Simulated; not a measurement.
## Bands, cutoff and cost in G0W0 for Hf2CO2/Hf2CO2 (MXene multilayer)

Wanted: a G0W0 gap for Hf2CO2/Hf2CO2 (MXene multilayer) that is converged in bands and cutoff, or an estimate of the limit.

Method: G0W0 on PBE, plane waves, PAW.

## (1) The starting structure

The cell holds 10 atoms: 2 C, 4 Hf and 4 O. Its edges and angles: a = 3.298 Å, b = 3.298 Å, c = 44.800 Å, α = 90.0°, β = 90.0°, γ = 120.0°. Regions: layer 1 (Hf2CO2), 5 atoms (1 C, 2 Hf and 2 O); layer 2 (Hf2CO2), 5 atoms (1 C, 2 Hf and 2 O). Vacuum lies along c.

The structure was relaxed with PBE-D3(BJ). The runs that relaxed it are not among those shown. Spin-orbit coupling is left out unless a step names it. The default PAW set here is soft_2. Its files were made with PBE. The Coulomb interaction is cut off across the vacuum.

## (2) 119 empty bands, screening to 25 eV

G0W0 replaces the xc potential by the self-energy, built once from these orbitals. Only a window of levels is corrected, while the sums run over the empty bands that the input names.

The input, input.yaml:

```yaml
crystal:
  lattice:
    - [3.2976066903, 0.0, 0.0]
    - [-1.6488033452, 2.8558111655, 0.0]
    - [0.0, 0.0, 44.8]
  atoms:
    - { symbol: C, position: [0.0, 0.0, 0.4307675637] }
    - { symbol: Hf, position: [0.3333333333, 0.6666666667, 0.4614024845] }
    - { symbol: Hf, position: [0.6666666667, 0.3333333333, 0.4001928787] }
    - { symbol: O, position: [0.6666666667, 0.3333333333, 0.4808278498] }
    - { symbol: O, position: [0.3333333333, 0.6666666667, 0.379651589] }
    - { symbol: C, position: [0.0, 0.0, 0.5692324363] }
    - { symbol: Hf, position: [0.3333333333, 0.6666666667, 0.5998071213] }
    - { symbol: Hf, position: [0.6666666667, 0.3333333333, 0.5385975155] }
    - { symbol: O, position: [0.6666666667, 0.3333333333, 0.620348411] }
    - { symbol: O, position: [0.3333333333, 0.6666666667, 0.5191721502] }
  periodic: [true, true, false]
kpoints:
  mp_grid: { grid: [6, 6, 1] }
hamiltonian:
  xc: pbe
scf:
  occupations: { method: fixed }
gw:
  n_empty_bands: 119
  ecut_chi: 25
  qp_bands: [v3, c3]
  qp_kpoints: band_edges
  screening: { model: contour_deformation }
```

Launch:

```
$ dft run input.yaml --threads 4 --pin off --max-ram 17510MiB --backend cpu --events-out ev --progress --plain --runs-dir out
```

Numbers of over 12 decimals in the logs are rounded to 6 here.

The program printed:

```text
Engine: dft, aarch64-unknown-linux-gnu
Pseudopotentials: kind: paw
Pseudopotential: C, paw, valence charge 4, recommended cutoff 420 eV (normal), C.paw
Pseudopotential: Hf, paw, valence charge 26, recommended cutoff 420 eV (normal), Hf.paw
Pseudopotential: O, paw, valence charge 6, recommended cutoff 420 eV (normal), O.paw
Functional definition: PBE
  parameter kappa = 0.804
  parameter beta = 0.066725
  exchange = pbe_x(kappa = kappa, mu = beta*pi^2/3)
  correlation = pbe_c(beta = beta)
Crystal: 10 atoms, lattice volume = 421.897 Å³
Basis set: ecut = 420 eV, 8393 PW (Γ)
Bands: 82, of which v1, the nominal top of the filled ones, is band 68 counted from 1 (67 counted from 0)
Symmetry: 12 space group operations
Space group: P-3m1 (ITA 164), of the structure as read, at distance tolerance 7.5e-5 Å
k-points: 7 of 36
Non-local potential: C, projectors of the file, l = 0: 2, l = 1: 2, l = 2: 1
Non-local potential: Hf, projectors of the file, l = 0: 3, l = 1: 2, l = 2: 2, l = 3: 3
Non-local potential: O, projectors of the file, l = 0: 2, l = 1: 2, l = 2: 1
PAW form: soft (Blöchl's): semilocal exchange-correlation on the pseudo side does not see the compensation charge
PAW one-centre angular grid: C, 110 points (default); XC on 64 Gauss nodes
PAW one-centre angular grid: Hf, 590 points (default); XC on 64 Gauss nodes
PAW one-centre angular grid: O, 110 points (default); XC on 64 Gauss nodes
Initial density: superposition of atomic densities (neutral atoms: chi_scale 0, normalization atom), corrected by the library's trained network
Initial wavefunctions: pseudopotential atomic-orbital guess
Functional: x = pbe(κ = 0.804, μ = 0.219515), c = pbe(β = 0.066725)
SCF iter   1: F=—  HF=-65669.766272 eV  |F-HF|=—  |Δ(HF+E_count)|=         —  Δρ=3.80e-3  dr2=2.05e-1  ethr=1.77e-3  ⟨swp⟩=6.0  Hψ=2769  notcnv=0  defer=84
preconditioner: auto → Resta (q_TF=auto, 2.259 Å⁻¹)  ε∞=2.3  [insulator: Δε(μ)=0.855 eV  Ē_g=17.638 eV  n_scr=74 (ndim 8)  ℏωp=20.5 eV  f_vac=0.705  ε∞_Penn≈2.3  vacuum switching on, ρ_ref=2.3e-2 e/Å³]
SCF iter   2: F=—  HF=-65669.755100 eV  |F-HF|=—  |Δ(HF+E_count)|=   1.12e-2  Δρ=3.37e-3  dr2=1.62e-1  ethr=1.50e-4  ⟨swp⟩=3.4  Hψ=1157  notcnv=0  defer=84
SCF iter   3: F=—  HF=-65669.737094 eV  |F-HF|=—  |Δ(HF+E_count)|=   1.80e-2  Δρ=1.17e-3  dr2=7.93e-3  ethr=1.19e-4  ⟨swp⟩=3.4  Hψ=711  notcnv=0  defer=84
SCF iter   4: F=—  HF=-65669.737396 eV  |F-HF|=—  |Δ(HF+E_count)|=   3.02e-4  Δρ=5.80e-4  dr2=1.86e-3  ethr=5.83e-6  ⟨swp⟩=3.3  Hψ=1375  notcnv=0  defer=84
SCF iter   5: F=—  HF=-65669.737343 eV  |F-HF|=—  |Δ(HF+E_count)|=   5.25e-5  Δρ=1.93e-4  dr2=9.96e-5  ethr=1.37e-6  ⟨swp⟩=3.1  Hψ=1112  notcnv=0  defer=84
SCF iter   6: F=—  HF=-65669.737376 eV  |F-HF|=—  |Δ(HF+E_count)|=   3.28e-5  Δρ=6.93e-5  dr2=1.28e-5  ethr=7.32e-8  ⟨swp⟩=3.1  Hψ=1332  notcnv=0  defer=84
SCF iter   7: F=—  HF=-65669.737380 eV  |F-HF|=—  |Δ(HF+E_count)|=   3.70e-6  Δρ=3.15e-5  dr2=4.26e-6  ethr=9.44e-9  ⟨swp⟩=3.1  Hψ=1298  notcnv=0  defer=84
SCF iter   8: F=—  HF=-65669.737379 eV  |F-HF|=—  |Δ(HF+E_count)|=   7.29e-7  Δρ=1.17e-5  dr2=3.43e-7  ethr=3.13e-9  ⟨swp⟩=3.0  Hψ=1228  notcnv=0  defer=84
SCF iter   9: F=-65669.737379 eV  HF=-65669.737379 eV  |F-HF|=1.60e-8  |Δ(HF+E_count)|=   1.49e-7  Δρ=4.02e-6  dr2=4.53e-8  ethr=7.35e-11  ⟨swp⟩=20.9  Hψ=3606  notcnv=0
SCF 1 converged in 9 iterations: F = -65669.737379 eV  dr2 = 4.53e-8
  greatest PAW one-centre occupation: 0.999 electrons in one spin orbital (limit 2), on the Hf atom at site 7 (counted from 0), in its partial waves of l = 0
NSCF: frozen V_eff on 7 k-points
G₀W₀ screening: q 1/7
[... further progress lines ...]
SCF converged after 9 iterations
Free energy (F): -65669.737379 eV
Harris-Foulkes:  -65669.737379 eV  (|F-HF|=1.60e-8)
Internal energy: -65669.737379 eV  (E = F + TS)
E sigma→0 (E₀):  -65669.737379 eV
Fermi energy:    -5.294232 eV
--- Per-component energies (eV) ---
  E_band       = -2926.253189
  E_kinetic    = 2565.911796
  E_local      = -1298129.242177  (includes V_loc(G=0)·N_el)
  E_nonlocal   = -4728.192944
  E_hartree    = 646693.679354
  E_xc         = -1592.803735
  E_vxc        = -1562.543499  (∫ρ·V_xc dr)
  E_paw        = -28539.662690  (= ΣΔE_a)
  E_vpaw       = 5540.467396  (= ΣTr[D̂ρ^β])
  E_aug_tail   = 0.009840  (compensation charges beyond the density's cutoff)
  E_ewald      = 618060.563177
  E_smearing   = -0.000000  (= −TS)
  E_closure    = -0.000000  (closes the sum)
  Σ components = -65669.737379   (vs F -65669.737379, Δ=0.00e0)
--- Band table (eV; the first three rows and the last of 7) ---
  k-point 0: bands = [... 64 lower, -5.3391, -5.3391, -5.2942, -5.2942, -3.1944, -3.1944, -3.0417, -3.0417, ... 10 higher]
  k-point 1: bands = [... 64 lower, -6.3337, -6.1811, -6.0911, -5.9589, -3.5706, -3.4112, -2.3252, -2.2973, ... 10 higher]
  k-point 2: bands = [... 64 lower, -6.8274, -6.5565, -6.5148, -6.4928, -4.2090, -3.7582, -1.7406, -1.5128, ... 10 higher]
  k-point 6: bands = [... 64 lower, -7.7311, -7.7081, -7.6769, -7.6769, -2.9157, -2.7856, -1.8428, -1.8428, ... 10 higher]
  ° read free of the cell's end (the report's vacuum.weakly_bound_levels)
--- G₀W₀: contour deformation, 7 samples at zero and on the imaginary axis and 2 off it, 36 q-points, 119 empty bands' worth ---
  eigenvalues of the whole cell's RPA ε∞ on this k-mesh (on a slab, of 1 + 4πα/V) = 1.2390, 4.4539, 4.4539; static W/v taken at q = 0 is 0.386266
  gw.qp_kpoints: band_edges: 6 of 7 stored k-points solved, in 1 pass; an edge of the gap read off the rows below is read off those points alone
    valence top: of the k-points left out ik 5 came nearest to being solved in a further pass, in band 68 (counted from 1, as in the quasiparticle table): it holds the edge there only if its correction is more favourable than any solved in that band by at least 1.565 eV; those differ by 0.439 eV
    conduction bottom: of the k-points left out ik 5 came nearest to being solved in a further pass, in band 69 (counted from 1, as in the quasiparticle table): it holds the edge there only if its correction is more favourable than any solved in that band by at least 1.044 eV; those differ by 0.294 eV
    ik  band        ε_KS         Σx   Σc(E_QP)       V_xc       Z   E_QP_lin       E_QP  E_QP is
     0    66     -5.3391   -19.5820     2.4268   -17.5149  0.7681    -4.9819    -4.9794  root
     0    67     -5.2942   -19.6954     2.4440   -17.6128  0.7686    -4.9354    -4.9328  root
     0    68     -5.2942   -19.6954     2.4440   -17.6128  0.7686    -4.9354    -4.9328  root
     0    69     -3.1944   -11.5332    -3.9260   -16.6878  0.7753    -1.9135    -1.9658  root
     0    70     -3.1944   -11.5332    -3.9260   -16.6878  0.7753    -1.9135    -1.9658  root
     0    71     -3.0417   -11.7178    -3.9530   -16.9164  0.7728    -1.7388    -1.7961  root
     1    66     -6.1811   -21.5022     3.1950   -18.3666  0.7603    -6.1217    -6.1216  root
     1    67     -6.0911   -18.6170     2.3392   -16.6068  0.7628    -5.7645    -5.7621  root
     1    68     -5.9589   -18.8979     2.3650   -16.8701  0.7644    -5.6241    -5.6217  root
     1    69     -3.5706   -11.6991    -3.6548   -16.4496  0.7769    -2.4366    -2.4750  root
     1    70     -3.4112   -11.9920    -3.5918   -16.6668  0.7750    -2.2896    -2.3282  root
     1    71     -2.3252   -11.9442    -4.1480   -17.3649  0.7643    -0.9858    -1.0525  root
     2    66     -6.5565   -18.8010     2.6728   -16.4160  0.7571    -6.2707    -6.2687  root
     2    67     -6.5148   -20.8943     3.1694   -17.8331  0.7574    -6.4068    -6.4065  root
     2    68     -6.4928   -18.9462     2.6799   -16.5532  0.7582    -6.2080    -6.2059  root
     2    69     -4.2090   -12.1840    -3.2139   -16.3813  0.7795    -3.1987    -3.2256  root
     2    70     -3.7582   -12.9320    -3.1648   -17.1001  0.7732    -2.7235    -2.7550  root
     2    71     -1.7406   -11.0947    -4.4817   -16.8199  0.7534    -0.4510    -0.4972  root
     3    66     -6.6346   -21.1441     3.3035   -17.9348  0.7554    -6.5406    -6.5403  root
     3    67     -6.5187   -19.2907     2.8319   -16.7227  0.7573    -6.2564    -6.2547  root
     3    68     -6.5126   -19.5025     2.8705   -16.8802  0.7577    -6.2659    -6.2645  root
     3    69     -4.5265   -12.2795    -3.0446   -16.2582  0.7807    -3.5699    -3.5923  root
     3    70     -3.9158   -13.1037    -3.0622   -17.1417  0.7728    -2.9099    -2.9400  root
     3    71     -1.8000   -11.1600    -4.5138   -16.9244  0.7513    -0.5056    -0.5493  root
[...]
4    70     -3.2598   -12.0152    -3.7048   -16.8551  0.7723    -2.0795    -2.1247  root
     4    71     -2.3389   -12.3889    -3.8270   -17.4277  0.7612    -1.0725    -1.1272  root
     6    66     -7.7081   -18.6827     3.2784   -15.6074  0.7363    -7.5063    -7.5050  root
     6    67     -7.6769   -21.7932     3.7986   -17.9170  0.7309    -7.7546    -7.7544  root
     6    68     -7.6769   -21.7932     3.7986   -17.9170  0.7309    -7.7546    -7.7544  root
     6    69     -2.9157   -11.9168    -4.0532   -17.1407  0.7706    -1.6943    -1.7449  root
     6    70     -2.7856   -11.9079    -4.1445   -17.2563  0.7675    -1.5242    -1.5817  root
     6    71     -1.8428   -10.7931    -4.4086   -16.4431  0.7553    -0.5342    -0.6014  root
```

Elapsed: 75 s, on 4 threads of Arm Neoverse V2, shared host; peak memory 1.4 GiB.

The column dr2 measures how far the density is from self-consistency, as an energy; F and HF (Harris–Foulkes) agree once it is small.

This step gave:

* bands summed: 187
* plane waves in the screening matrix: 151
* q-points in the mesh: 36
* G0W0 gap on the mesh: 1.341 eV
* k of the valence top: 0, 0, 0
* k of the conduction bottom: 0, -0.5, 0
* starting gap on the mesh: 0.7678 eV
* Z at the valence top: 0.7686
* Z at the conduction bottom: 0.7807
* least direct G0W0 gap on the computed points: 2.662 eV

The gap on the mesh goes from 0.77 eV to 1.34 eV, a correction of +0.57 eV. Between the two edge states, bare exchange in place of the xc potential would open the gap by 6.06 eV, and correlation takes back 5.49 eV.

## (3) 289 empty bands, screening to 45 eV

Bands and screening cutoff are moved together, since each hides the error of the other.

Edit input.yaml of step 2 so:

```diff
@@ -23,5 +23,6 @@
   occupations: { method: fixed }
+  convergence: { dr2_threshold: 1.0e-10 }
 gw:
-  n_empty_bands: 119
-  ecut_chi: 25
+  n_empty_bands: 289
+  ecut_chi: 45.0
   qp_bands: [v3, c3]
```

The program printed:

```text
[...]
Crystal: 10 atoms, lattice volume = 421.897 Å³
Basis set: ecut = 420 eV, 8393 PW (Γ)
Bands: 82, of which v1, the nominal top of the filled ones, is band 68 counted from 1 (67 counted from 0)
[... 1 set-up line as in the run before ...]
[...]
k-points: 7 of 36
[...]
SCF iter   1: F=—  HF=-65669.766272 eV  |F-HF|=—  |Δ(HF+E_count)|=         —  Δρ=3.80e-3  dr2=2.05e-1  ethr=1.77e-3  ⟨swp⟩=6.0  Hψ=2769  notcnv=0  defer=84
[...]
SCF iter  13: F=-65669.737379 eV  HF=-65669.737379 eV  |F-HF|=2.04e-10  |Δ(HF+E_count)|=  3.06e-10  Δρ=9.59e-8  dr2=5.29e-11  ethr=1.00e-12  ⟨swp⟩=20.9  Hψ=3505  notcnv=0
SCF 1 converged in 13 iterations: F = -65669.737379 eV  dr2 = 5.29e-11
[...]
NSCF: frozen V_eff on 7 k-points
G₀W₀ screening: q 1/7
[... further progress lines ...]
SCF converged after 13 iterations
Free energy (F): -65669.737379 eV
[...]
Internal energy: -65669.737379 eV  (E = F + TS)
E sigma→0 (E₀):  -65669.737379 eV
Fermi energy:    -5.293985 eV
[...]
--- Band table (eV; the first three rows and the last of 7) ---
  k-point 0: bands = [... 64 lower, -5.3388, -5.3388, -5.2940, -5.2940, -3.1941, -3.1941, -3.0415, -3.0415, ... 10 higher]
  k-point 1: bands = [... 64 lower, -6.3335, -6.1808, -6.0909, -5.9587, -3.5703, -3.4110, -2.3249, -2.2970, ... 10 higher]
  k-point 2: bands = [... 64 lower, -6.8272, -6.5562, -6.5145, -6.4926, -4.2087, -3.7580, -1.7404, -1.5125, ... 10 higher]
  k-point 6: bands = [... 64 lower, -7.7308, -7.7078, -7.6767, -7.6767, -2.9155, -2.7853, -1.8426, -1.8426, ... 10 higher]
  ° read free of the cell's end (the report's vacuum.weakly_bound_levels)
[...]
bands read: the sum over 357 bands ends inside a degenerate multiplet in 1 slot, whose members it reads at an even weight; the widest, k=6: bands 357 to 358 (counted from 1) at 1/2 each
[...]
0    66     -5.3388   -19.5820     2.2118   -17.5149  0.7545    -5.1946    -5.1942  root
     0    67     -5.2940   -19.6954     2.2327   -17.6128  0.7548    -5.1443    -5.1439  root
     0    68     -5.2940   -19.6954     2.2327   -17.6128  0.7548    -5.1443    -5.1439  root
     0    69     -3.1941   -11.5332    -4.2483   -16.6878  0.7696    -2.2627    -2.2878  root
     0    70     -3.1941   -11.5332    -4.2483   -16.6878  0.7696    -2.2627    -2.2878  root
     0    71     -3.0415   -11.7178    -4.2691   -16.9164  0.7668    -2.0840    -2.1119  root
     1    66     -6.1808   -21.5022     3.1172   -18.3666  0.7461    -6.1993    -6.1992  root
     1    67     -6.0909   -18.6170     2.0796   -16.6068  0.7514    -6.0216    -6.0215  root
[...]
6    68     -7.6767   -21.7931     3.7489   -17.9170  0.7178    -7.8044    -7.8040  root
     6    69     -2.9155   -11.9167    -4.2835   -17.1407  0.7633    -1.9455    -1.9750  root
     6    70     -2.7853   -11.9079    -4.3919   -17.2563  0.7605    -1.7958    -1.8288  root
     6    71     -1.8426   -10.7931    -4.7155   -16.4431  0.7493    -0.8744    -0.9081  root
```

The job ended after 2.8 min (4 threads; peak memory 2.5 GiB; 11 min of CPU time).

Numbers from this step:

```
bands summed                                 : 357
plane waves in the screening matrix          : 271
q-points in the mesh                         : 36
G0W0 gap on the mesh                         : 1.345 eV
k of the valence top                         : 0, 0, 0
k of the conduction bottom                   : 0, -0.5, 0
starting gap on the mesh                     : 0.7678 eV
Z at the valence top                         : 0.7548
Z at the conduction bottom                   : 0.7725
least direct G0W0 gap on the computed points : 2.704 eV
```

Against the run with 6×6×1 mesh, 119 empty bands, screening to 25 eV, the gap moves by +0.005 eV.

## (4) The runs together

Times are wall times on 4 threads of Arm Neoverse V2, shared host, good to a factor of about two.

| mesh | files | frequency | bands summed | cutoff (eV) | start (eV) | G0W0 (eV) | time | host memory (GiB) |
| --- | --- | --- | --- | --- | --- | --- | --- | --- |
| 6×6×1 | default PAW | contour deformation | 187 | 25 | 0.768 | 1.341 | 75 s | 1.4 |
| 6×6×1 | default PAW | contour deformation | 357 | 45 | 0.768 | 1.345 | 2.8 min | 2.5 |

The parts of the quasiparticle energy at the two band edges (eV; QP = start + Σx + Σc − Vxc):

| run | edge | start | Σx | Σc | Vxc | Z | QP |
| --- | --- | --- | --- | --- | --- | --- | --- |
| 187 bands | valence top | -5.29 | -19.70 | 2.44 | -17.61 | 0.77 | -4.93 |
| 187 bands | conduction bottom | -4.53 | -12.28 | -3.04 | -16.26 | 0.78 | -3.59 |
| 357 bands | valence top | -5.29 | -19.70 | 2.23 | -17.61 | 0.75 | -5.14 |
| 357 bands | conduction bottom | -4.53 | -12.28 | -3.25 | -16.26 | 0.77 | -3.80 |

## (5) Summary of results

| Item | Value |
| --- | --- |
| 187 bands, 25 eV | 1.341 eV |
| 357 bands, 45 eV | 1.345 eV |
| estimated limit in bands and cutoff | 1.35 eV |
| mesh and start | 6×6×1, PBE |

**Reading.** A line in one over the bands through the two rungs gives 1.35 eV, +0.01 eV from the top rung; with two points alone it is an unchecked estimate. The rungs stand 0.01 eV (187 bands) and 0.01 eV (357 bands) from it. From 187 to 357 bands the gap moves by +0.005 eV while the time grows 2.3-fold. Σc changes by −0.21 eV at the valence top and −0.21 eV at the conduction bottom, so the levels themselves move more than the gap between them. The mesh in the plane is coarse for a sheet; gap and any exciton binding can still move on denser ones. The many-body steps are scalar-relativistic: spin-orbit coupling is not in them.

[Paths, hosts, dates, memory and timing lines, banners, echoed tables and standing remarks are left out of the program output.]

[Logs are printed without paths, hosts, clocks, repeated set-up lines and the standing remarks that a program may print on its own settings, such as how far it seeks lower states.]

[Runs of the session that timed out or met a known fault of the program may be left out.]

[Cells called generated may have been cut or substituted from an entry of the Crystallography Open Database or the Materials Project.]

[Hosts, paths, dates, database ids (printed as entryN), source tags and the programs' standing remarks are cut or masked in the printed files.]
